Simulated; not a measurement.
# The potential step between two gates: 1T-NiS2 bilayer, AA

Two oppositely charged gates put a neutral stack in a displacement field D. The voltage between them is D/ε₀ times an electrical distance, shorter than the real one because the stack screens.

How it was computed: unnamed code, plane waves with PAW datasets (the program's set soft_2), PBE-D3(BJ); isolated slab, charged sheets 4 Å from the outer atoms behind model barriers, atoms held. Voltages count from the uncharged case.

```
  run  D/ε₀ (V/nm)  step in an electron's potential, upper less lower gate (eV)
run 1       −3.619                                                       −2.220
run 2       −1.810                                                       −1.110
run 3        0.000                                                        0.000
run 4        1.810                                                        1.110
run 5        3.619                                                        2.220
run 6        5.428                                                            ?
```

Q: Estimate the withheld value from the rows shown.

A least-squares line through the 5 rows shown has slope 0.6134 and intercept 0.0000; no row lies more than 0.001 eV off it. The size of the slope, 0.613 nm, is the electrical distance; the sheets are 1.484 nm apart, and screening reaches beyond the outer atoms. At 5.428 it gives 0.6134 × 5.428 + 0.0000 = 3.330 eV, beyond the rows fitted. Rounding and scatter of the rows alone allow about ±0.001 eV there.

The run itself gives 3.330 eV: a miss of 0.000 eV, or 0.0 % of the value. Screening stays linear to within 1 % over this range.

**Limits.** The gates are model sheets, not atoms.

Measured cost of this study's runs, whether or not they are used above (PBE-D3(BJ), NiS2, 6 atoms, cutoff 420 eV), all on 4 threads of Arm Neoverse V2, shared host:

| run | k-mesh | runs | wall time |
| --- | --- | --- | --- |
| cell relaxation | 12×12×1 | 1 | 44 s |
| SCF, bands and DOS | 24×24×1 | 3 | 50 to 55 s each |
| SCF and bands | 24×24×1 | 3 | 53 to 56 s each |

[Logs are printed without paths, hosts, clocks, repeated set-up lines and the standing remarks that a program may print on its own settings, such as how far it seeks lower states.]
